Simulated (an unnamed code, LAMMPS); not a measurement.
# Rapidly quenched Mg69Si31 (at. %) (114 atoms): cheaper and dearer calculations compared, part 2 of 2

Aim: see how far forces, energy and pressure of rapidly quenched Mg69Si31 (at. %) (114 atoms) move when the settings change, and what each change costs. A setting counts as converged where the r.m.s. difference of forces stays under 1 % of the r.m.s. force.

unnamed code; Kohn-Sham DFT, PBE, PAW (set soft_2), plane waves.

The cell: 79 Mg and 35 Si. The quench rate of 6 K/ps is many orders above laboratory rates. The starting topology of bonds comes from the classical model. Sampling is at Γ alone, for a cell whose shortest periodic width is 14 Å.

So far. Step 6 (Dispersion D3(BJ)): Forces differ from the reference by 5.1 meV/Å r.m.s., 1.4 % of their size; the pressure by -2.1 GPa. Step 7 (Cutoff 300 eV): Forces differ from the reference by 1.7 meV/Å r.m.s., 0.47 % of their size, within a tolerance of 1 %; the energy by +19 meV/atom and the pressure by +0.023 GPa. The setting is coarser than the default on purpose.

## 9. What the reference run shows (continued)

ELF in the ac plane at fractional y = 0.307, with atoms of Mg and Si within 0.2 Å of it. It is the smooth field of the valence electrons, not physical close to the nuclei.

Ten even steps from '0' (0.06) to '9' (0.83), each cell a mean:
```
20244202332100246776533344444433222223
32000013333223578998632233234554310001
35543333222234788898631122234565103320
36665443100015899999742111234565114430
57777651033302678998743222233456410001
35677761143411455666543344421013653212
12356664011114655566432466202320243210
11121235544564334677654576114241166532
64002211466520110378765555201211699887
96133330255300320278764332210026998669
97213310344420002688654321000136884448
85311123556665457875212332100014798788
44455445678864346762002676532113689987
46787655689720003553236999876431123554
57888655688610002553347998889840132024
66777654456631136764336899999830344115
55566510111267886310024578998741011146
10125303333047861233102344433344334663
33312402331046730333303442000024555510
43411531001356652011036664100035555511
11114543344322467644566676422355566652
54444433331122127876444554433344467776
53100023320333304774111233222223456555
20244202320133115765211333332222233333
```
Columns run along a (13.6 Å), rows up along c (13.6 Å). Atoms in or near the plane, at fractional coordinates: Mg at (0.13, 0.59), Mg at (0.49, 0.23), Mg at (0.34, 0.05), Mg at (0.77, 0.68), Mg at (0.23, 0.25), Mg at (0.27, 0.78), Mg at (0.03, 0.20), Si at (0.93, 0.56).

Within 0.4 eV of the Fermi level the largest share is Si p (55 % of the projected weight).

## 10. Local order

Bonds and neighbours are counted at the geometry of the runs.

Density 1.92 g/cm³, 22.05 Å³ an atom.

Pair distribution functions g(r), in bins of 0.2 Å:

| r (Å) | total | Mg-Mg | Mg-Si | Si-Si |
| --- | --- | --- | --- | --- |
| 2.40 | 0.03 | 0.00 | 0.06 | 0.00 |
| 2.60 | 0.55 | 0.00 | 1.25 | 0.24 |
| 2.80 | 2.25 | 0.81 | 4.10 | 1.23 |
| 3.00 | 3.37 | 2.53 | 4.83 | 1.12 |
| 3.20 | 1.97 | 2.62 | 1.54 | 0.64 |
| 3.40 | 0.93 | 1.62 | 0.26 | 0.43 |
| 3.60 | 0.69 | 0.95 | 0.42 | 0.63 |
| 3.80 | 0.51 | 0.69 | 0.35 | 0.34 |
| 4.00 | 0.58 | 0.52 | 0.47 | 1.33 |
| 4.20 | 0.64 | 0.67 | 0.58 | 0.74 |
| 4.40 | 0.65 | 0.56 | 0.58 | 1.44 |
| 4.60 | 0.89 | 0.95 | 0.73 | 1.24 |
| 4.80 | 1.03 | 1.17 | 0.67 | 2.00 |
| 5.00 | 1.09 | 1.22 | 0.95 | 1.04 |
| 5.20 | 1.07 | 1.10 | 1.03 | 1.15 |
| 5.40 | 1.21 | 1.35 | 1.09 | 1.01 |
| 5.60 | 1.26 | 1.14 | 1.31 | 1.67 |
| 5.80 | 1.13 | 0.99 | 1.31 | 0.93 |
| 6.00 | 1.12 | 0.98 | 1.33 | 0.87 |
| 6.20 | 0.97 | 0.93 | 1.09 | 0.60 |
| 6.40 | 0.89 | 0.92 | 0.92 | 0.56 |
| 6.60 | 0.82 | 0.75 | 0.92 | 0.74 |

Bonds by pair of elements; cutoffs follow the first minimum of g(r), held within bounds set by covalent radii, and pairs that aren't listed don't count as bonded (cutoffs were set anew for this text, so counts can differ from the run's own analysis):

```
pair A-B  cutoff (Å)  bonds  mean length (Å)  spread (Å)  shortest (Å)  B about A  A about B
   Mg-Si        3.35    283             2.94       0.168          2.46       3.58       8.09
   Si-Si        3.02     11             2.85         0.1          2.62      0.629      0.629
   Mg-Mg        3.67    267             3.21       0.221          2.73       6.76       6.76
```

The cutoff for Mg-Mg falls short of the minimum of g(r), so counts run low and odd coordinations can be artefacts.

How many atoms have how many bonded neighbours:

```csv
element,mean,7,8,9,10,11,12,13
Mg,10.3,0,5,14,24,22,13,1
Si,8.71,4,6,21,4,0,0,0
```

Bond length by coordination (bonds to H left out):

| element | coordination | atoms | mean bond length (Å) |
| --- | --- | --- | --- |
| Mg | 8 | 5 | 3.13 |
| Mg | 9 | 14 | 3.06 |
| Mg | 10 | 24 | 3.07 |
| Mg | 11 | 22 | 3.13 |
| Mg | 12 | 13 | 3.18 |
| Mg | 13 | 1 | 3.23 |
| Si | 7 | 4 | 2.83 |
| Si | 8 | 6 | 2.87 |
| Si | 9 | 21 | 2.95 |
| Si | 10 | 4 | 2.98 |

For some of the pairs, g(r) has its first main peak near 3.2 Å (Mg-Mg), 2.9 Å (Mg-Si) and 2.9 Å (Si-Si).

A closer look about Mg78, which bears the longest force: 12 atoms, nearest first, numbered in the order of the input, with positions taken from that point.

| atom | x | y | z | distance (Å) | bonds | Fx | Fy | Fz (eV/Å) |
| --- | --- | --- | --- | --- | --- | --- | --- | --- |
| Mg78 | 0.00 | 0.00 | 0.00 | 0.00 | 10 | 0.78 | 1.22 | 0.25 |
| Si104 | -0.93 | -2.11 | -0.88 | 2.46 | 7 | -0.35 | -0.58 | -0.94 |
| Si95 | -0.65 | 1.88 | 1.89 | 2.74 | 9 | -0.11 | -0.25 | 0.00 |
| Mg30 | 0.78 | -0.67 | 2.80 | 2.99 | 10 | -0.40 | 0.71 | 0.19 |
| Mg26 | 1.50 | -0.98 | -2.41 | 3.01 | 12 | -0.11 | -0.06 | -0.21 |
| Mg23 | -2.09 | -1.19 | 1.85 | 3.04 | 12 | -0.27 | 0.26 | -0.20 |
| Mg18 | -2.94 | 1.15 | -0.20 | 3.16 | 11 | -0.06 | 0.11 | 0.35 |
| Mg17 | 1.88 | 2.40 | -1.21 | 3.28 | 9 | -0.15 | -0.14 | 0.53 |
| Mg76 | 2.31 | -2.20 | 0.75 | 3.28 | 12 | 0.05 | -0.49 | -0.24 |
| Mg4 | -1.14 | 1.22 | -3.00 | 3.43 | 11 | 0.57 | 0.32 | 0.15 |
| Mg34 | 3.03 | 0.92 | 1.63 | 3.56 | 11 | -0.09 | 0.46 | -0.33 |
| Si82 | 3.48 | 0.01 | -0.84 | 3.58 | 8 | 0.18 | -0.19 | -0.43 |

The column of bonds counts only the pairs Mg-Si within 3.35 Å, Si-Si within 3.02 Å, Mg-Mg within 3.67 Å; other neighbours, such as metal atoms beside each other in a compound, aren't counted, and periodic images can show an atom twice.

## 11. Summary of results

| Property | Result |
| --- | --- |
| free energy per atom | -1528.1917 eV/atom |
| pressure | -1.705 GPa |
| r.m.s. force component | 0.3563 eV/Å |
| wall time of the 5 DFT runs | 11 min |

**Reading.** Tightening the reference moves its forces by 0.010 % with a cutoff of 500 eV and 0.0014 % with the preset high at the same cutoff, within the tolerance. No finished run tests a denser k-mesh on its own, so convergence there is open, and in a cell without a clear gap sampling can be the largest error. Of the other numerical variants, cutoff 300 eV (0.47 %) stays within 1 % of the reference. The change to dispersion D3(BJ) moves the forces by 5.1 meV/Å r.m.s. (1.4 %).

2 levels are partly filled, by over 2 % (at Γ alone): no clear gap opens at this level. Levels of broken or missing bonds inside a gap of the host would look the same.

What to keep in mind: The force components of 0.36 eV/Å r.m.s. hold both thermal displacement and the mismatch between the potential that made the cell and DFT. The pressure of -1.7 GPa is that of one thermal frame, in which the classical model's bond lengths enter as well as the volume, without the kinetic term.

Measured cost of this study's runs, whether or not they are used above (Mg79Si35, 114 atoms), on shared hosts:

| program | run | level | k-mesh | cutoff | hardware | runs | wall time |
| --- | --- | --- | --- | --- | --- | --- | --- |
| unnamed code | SCF and DOS | PBE | 1×1×1 | 420 eV | 4 threads of Arm Neoverse N1 | 2 | 2.4 to 2.5 min each |
| unnamed code | SCF and DOS | PBE | 1×1×1 | 500 eV | 4 threads of Arm Neoverse N1 | 1 | 2.6 min |
| unnamed code | SCF and DOS | PBE+D3(BJ) | 1×1×1 | 420 eV | 4 threads of Arm Neoverse N1 | 1 | 2.2 min |
| unnamed code | SCF and DOS (altered settings) | PBE | 1×1×1 | 300 eV | 4 threads of Arm Neoverse N1 | 1 | 87 s |

[Logs are printed without paths, hosts, clocks, repeated set-up lines and the standing remarks that a program may print on its own settings, such as how far it seeks lower states.]

[Hosts, paths, dates, database ids (printed as entryN), source tags and the programs' standing remarks are cut or masked in the printed files.]
